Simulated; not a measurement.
# AlGaP2 (zincblende [001] superlattice) (P-4m2): the gap up the ladder of methods

Wanted: a ladder of band gaps for AlGaP2 (zincblende [001] superlattice) (P-4m2), from density functionals to G0W0.

Method: density functionals, hybrids and G0W0, plane waves, PAW.

This is a report of a sequence of runs, with most program output left out.

The structure was built from a prototype and need not be the compound's stable phase.

## (1) The structure

It takes space group P-4m2 (No. 115, tetragonal). The conventional cell has a = 3.832 Å, b = 3.832 Å, c = 5.405 Å, α = 90.00°, β = 90.00°, γ = 90.00°. Nearest to Ga lie 4 P at 2.34 Å. Nearest to P lie 2 Ga at 2.34 Å and 2 Al at 2.35 Å. Nearest to Al lie 4 P at 2.35 Å. It derives from GaP. Farther neighbours are not listed.

The structure was relaxed with LDA. The runs that relaxed it are not among those shown. The default PAW set here is soft_2. Its files were made with PBE.

## (2) LDA on the 6×6×4 mesh

Levels along a band path and on the mesh show where this functional puts the band edges.

This step: DFT, LDA, plane waves, PAW.

File input.yaml:

```yaml
crystal:
  lattice:
    - [3.8317978724, 0.0, 0.0]
    - [0.0, 3.8317970841, 0.0]
    - [0.0, 0.0, 5.4048412169]
  atoms:
    - { symbol: Ga, position: [0.0, 0.0, 0.124988612] }
    - { symbol: P, position: [0.5, 0.0, 0.3742376891] }
    - { symbol: Al, position: [0.5, 0.5, 0.6249884889] }
    - { symbol: P, position: [0.0, 0.5, 0.8757393448] }
kpoints:
  mp_grid: { grid: [6, 6, 4] }
  band_path:
    path:
      - [[0.0, 0.0, 0.0], [0.0, 0.5, 0.0], [0.5, 0.5, 0.0], [0.0, 0.0, 0.0], [0.0, 0.0, 0.5], [0.0, 0.5, 0.5], [0.5, 0.5, 0.5], [0.0, 0.0, 0.5]]
      - [[0.0, 0.5, 0.0], [0.0, 0.5, 0.5]]
      - [[0.5, 0.5, 0.0], [0.5, 0.5, 0.5]]
    npoints: 10
hamiltonian:
  xc: lda
scf:
  occupations: { method: fermi_dirac, width: 0.02 }
  n_extra_bands: 5
output:
  eigenvalues: true
  write_density: true
  write_potential: true
  elf: true
  volumetric_format: npy
```

The run is started by

```
$ dft run input.yaml --threads 3 --pin off --max-ram 92160MiB --backend cuda --events-out ev --progress --plain --runs-dir out --devices 1 --max-vram 13GiB  # rebuilt from the run's record
```

Elapsed: 5 s, on 1 × NVIDIA H100 80GB HBM3 (shared by 6 runs) with 3 threads of AMD EPYC 7R13 (Zen 3), shared host; peak memory 0.92 GiB.

This step gave:

- filled bands: 13
- gap: 1.419 eV
- valence top at: Γ
- conduction bottom at: k = (0.450, 0.450, 0.000)
- least direct gap: 1.489 eV

Over mesh and path the gap is 1.419 eV, from k = Γ to k = (0.450, 0.450, 0.000). The least direct gap found is 1.489 eV, at k = Γ. On the 6×6×4 mesh alone the same run gives 1.431 eV, so that mesh misses an edge of LDA: 1.431 − 1.419 = +0.012 eV.

## (3) LDA+SOC on the 6×6×4 mesh

This run has two-component orbitals with spin-orbit coupling.

This step: DFT, LDA with spin-orbit coupling, plane waves, PAW.

input.yaml, the sections that differ from step 2:

```yaml
kpoints:
  mp_grid: { grid: [6, 6, 4] }
  band_path:
    path:
      - [0.0, 0.0, 0.0]
      - [0.0, 0.5, 0.0]
      - [0.5, 0.5, 0.0]
      - [0.0, 0.0, 0.5]
      - [0.0, 0.5, 0.5]
      - [0.5, 0.5, 0.5]
      - [0.45, 0.45, 0.0]
    npoints: 1
scf:
  occupations: { method: fixed }
  n_extra_bands: 10
magnetization:
  noncollinear: true
  spin_orbit: true
output:
  eigenvalues: true
# crystal, hamiltonian: as in step 2
```

The job ended after 4.3 s (1 × NVIDIA H100 80GB HBM3 (shared by 6 runs) with 3 threads; peak memory 0.93 GiB).

This step gave:

- gap: 1.392 eV
- valence top at: Γ
- conduction bottom at: k = (0.450, 0.450, 0.000)
- least direct gap: 1.464 eV

Over mesh and listed points the gap is 1.392 eV, from k = Γ to k = (0.450, 0.450, 0.000). The least direct gap found is 1.464 eV, at k = Γ. On the 6×6×4 mesh alone the same run gives 1.401 eV, so that mesh misses an edge of LDA+SOC: 1.401 − 1.392 = +0.009 eV. LDA+SOC against LDA: 1.392 − 1.419 = −0.027 eV, with the same mesh, set of files (read in its fully relativistic form for the spin-orbit run) and cutoff, and both edges at the same k points. The spin-orbit run sees mesh and listed points alone, so its gap is an upper bound: the coupling can move an edge off these points, the more so as this crystal has no centre of inversion, and the change over the zone, its sign included where it is small, is not known.

## (4) HSE06 on the 4×4×4 mesh

HSE06 mixes in a quarter of exact exchange at short range.

This step: DFT, HSE06, plane waves, PAW.

Edit input.yaml of step 3 so:

```diff
@@ -11,3 +11,3 @@
 kpoints:
-  mp_grid: { grid: [6, 6, 4] }
+  mp_grid: { grid: [4, 4, 4] }
   band_path:
@@ -23,10 +23,11 @@
 hamiltonian:
-  xc: lda
+  xc: hse06
 scf:
   occupations: { method: fixed }
-  n_extra_bands: 10
-magnetization:
-  noncollinear: true
-  spin_orbit: true
+  n_extra_bands: 5
 output:
   eigenvalues: true
+  write_density: true
+  write_potential: true
+  elf: true
+  volumetric_format: npy
```

Wall time 13 s (1 × NVIDIA H100 80GB HBM3 (shared by 6 runs) with 3 threads); peak memory 1.4 GiB; 19 s of CPU time.

Numbers from this step:

```yaml
gap: 2.240 eV
valence_top_at: Γ
conduction_bottom_at: M
least_direct_gap: 2.293 eV
exact_exchange_fraction: 0.25
```

Over mesh and listed points the gap is 2.240 eV, from k = Γ to k = (0.500, 0.500, 0.000). The least direct gap found is 2.293 eV, at k = Γ. HSE06 against LDA: 2.240 − 1.419 = +0.821 eV. The runs also differ in mesh (6×6×4 and 4×4×4), and the conduction bottom lies at another k point, so how much of this comes from the functional alone is not known.

## (5) G0W0@LDA, 4×4×4 mesh, 236 empty bands, screening to 120 eV

G0W0 replaces the xc potential by a self-energy built once from the orbitals of the start. Levels are corrected in the window of bands that the input names, at points of the mesh.

This step: G0W0 on LDA, plane waves, PAW.

File input.yaml:

```yaml
crystal:
  lattice:
    - [3.8317978724, 0.0, 0.0]
    - [0.0, 3.8317970841, 0.0]
    - [0.0, 0.0, 5.4048412169]
  atoms:
    - { symbol: Ga, position: [0.0, 0.0, 0.124988612] }
    - { symbol: P, position: [0.5, 0.0, 0.3742376891] }
    - { symbol: Al, position: [0.5, 0.5, 0.6249884889] }
    - { symbol: P, position: [0.0, 0.5, 0.8757393448] }
kpoints:
  mp_grid: { grid: [4, 4, 4] }
hamiltonian:
  xc: lda
scf:
  occupations: { method: fixed }
gw:
  n_empty_bands: 236
  ecut_chi: 120.0
  qp_bands: [v2, c2]
  qp_kpoints: band_edges
  screening: { model: contour_deformation }
```

Run time: 20 s. Hardware: 1 × NVIDIA H100 80GB HBM3 (shared by 6 runs) with 3 threads; peak memory 1.3 GiB; 38 s of CPU time.

Numbers from this step:

| Quantity | Value |
| --- | --- |
| bands summed | 249 |
| RPA ε∞ on this mesh (eigenvalues) | 10.10, 12.04, 12.04 |
| plane waves in the screening matrix | 229 |
| G0W0 gap over the corrected points | 2.098 eV |
| k of the valence top | 0, 0, 0 |
| k of the conduction bottom | -0.5, -0.5, 0 |
| starting gap on the mesh | 1.419 eV |
| Z at the valence top | 0.7622 |
| Z at the conduction bottom | 0.7905 |
| least direct G0W0 gap over the corrected points | 2.156 eV |

Over 8 of 18 irreducible mesh points the G0W0 gap is 2.098 eV, from k = Γ to k = (-0.500, -0.500, 0.000). The LDA gap of this run on the mesh is 1.419 eV. The two states that bound the G0W0 gap lie that far apart at the start, so the correction of the gap is 2.098 − 1.419 = +0.679 eV.

## (6) The ladder

Each gap is the least one over the points named; times are wall times on shared hosts, not benchmarks. A G0W0 time includes the run's own self-consistent start. Runs with listed points see these and the mesh alone, so an edge that moves elsewhere is missed. Rows marked * are further runs, not shown as steps, whose inputs differ from the G0W0 step on the same start in the columns given; solver thresholds can differ too. Symmetry makes (0.500, 0.500, 0.000) and (-0.500, -0.500, 0.000) one point.

| level | mesh | files, cutoff | bands summed, screening | points | gap (eV) | valence top | conduction bottom | least direct gap (eV) | time |
| --- | --- | --- | --- | --- | --- | --- | --- | --- | --- |
| LDA | 6×6×4 | soft_2 PAW, 420 eV | - | mesh and path | 1.419 | Γ | (0.450, 0.450, 0.000) | 1.489 | 5 s |
| LDA+SOC | 6×6×4 | soft_2 PAW, 420 eV | - | mesh and listed points | 1.392 | Γ | (0.450, 0.450, 0.000) | 1.464 | 4.3 s |
| HSE06 | 4×4×4 | soft_2 PAW, 420 eV | - | mesh and listed points | 2.240 | Γ | (0.500, 0.500, 0.000) | 2.293 | 13 s |
| G0W0@LDA* | 4×4×4 | soft_2 PAW, 420 eV | 72, 48 eV | 8 of 18 irreducible mesh points | 1.852 | Γ | (-0.500, -0.500, 0.000) | 1.909 | 11 s |
| G0W0@LDA | 4×4×4 | soft_2 PAW, 420 eV | 249, 120 eV | 8 of 18 irreducible mesh points | 2.098 | Γ | (-0.500, -0.500, 0.000) | 2.156 | 20 s |

## (7) Results

```
LDA, over mesh and path                                           : 1.419 eV
LDA+SOC, over mesh and listed points                              : 1.392 eV
HSE06, over mesh and listed points                                : 2.240 eV
G0W0@LDA (249 bands, 4×4×4), over 8 of 18 irreducible mesh points : 2.098 eV
known limits                                                      : finite bands, screening cutoff and k mesh; no spin-orbit coupling in G0W0; d shells not analysed
```

The rows run from 1.392 eV (LDA+SOC) to 2.240 eV (HSE06). They differ in mesh, bands and screening cutoff of G0W0 and the points over which the gap was sought as well as in level, so only pairs that share these are like for like. LDA+SOC against LDA: 1.392 − 1.419 = −0.027 eV, with the same mesh, set of files (read in its fully relativistic form for the spin-orbit run) and cutoff, and both edges at the same k points. The spin-orbit run sees mesh and listed points alone, so its gap is an upper bound: the coupling can move an edge off these points, the more so as this crystal has no centre of inversion, and the change over the zone, its sign included where it is small, is not known. G0W0@LDA (249 bands, 4×4×4) moves the gap of its own start on the mesh by 2.098 − 1.419 = +0.679 eV, between the same two levels. Over mesh and path, LDA puts the conduction bottom at k = (0.450, 0.450, 0.000), which is no corrected point. The start's gap on the mesh of the G0W0 run, 1.419 eV, is no wider than the 1.419 eV found there (the runs differ in mesh (6×6×4 and 4×4×4)), so it is not shown that this mesh misses an edge. Levels at other points were not corrected, so a lower G0W0 gap elsewhere in the zone is not ruled out. What spin-orbit coupling does to the G0W0 levels was not computed, so no sum with the G0W0 gap is formed. For G0W0@LDA: from 72 bands and 48 eV to 249 bands and 120 eV the gap moves by 2.098 − 1.852 = +0.246 eV; bands and screening cutoff rise together, so their parts are not told apart. Two runs can't test a law of convergence, so the limit is not known. The G0W0 runs are scalar-relativistic. One-shot GW is known to converge slowly in bands for compounds with shallow d shells. The cell holds Ga; the filling of the d shell and its place against the gap were not analysed here. No pair of G0W0 runs that differ in the mesh alone is shown (4×4×4 is a supercell whose nearest images lie 15 Å apart), so the error from the mesh is not known here. G0W0 is shown with one set of atomic data (soft_2 PAW), so the error from the files is not known here.

[Paths, hosts, dates, memory and timing lines, banners, echoed tables and standing remarks are left out of the program output.]

[Logs are printed without paths, hosts, clocks, repeated set-up lines and the standing remarks that a program may print on its own settings, such as how far it seeks lower states.]

[Runs of the session that timed out or met a known fault of the program may be left out.]

[Cells called generated may have been cut or substituted from an entry of the Crystallography Open Database or the Materials Project.]

[Hosts, paths, dates, database ids (printed as entryN), source tags and the programs' standing remarks are cut or masked in the printed files.]

[Where an RPA ε∞ is given, it is that of the G0W0 mesh and is not shown converged in it. Names of k-points follow the symmetry that the program found, which can be lower than the space group named. Band edges on a path are those of the sampled points; other points can move an edge, and change direct to indirect where valleys lie close.]

[Hybrid gaps are those of their k-mesh and are not shown converged in it.]
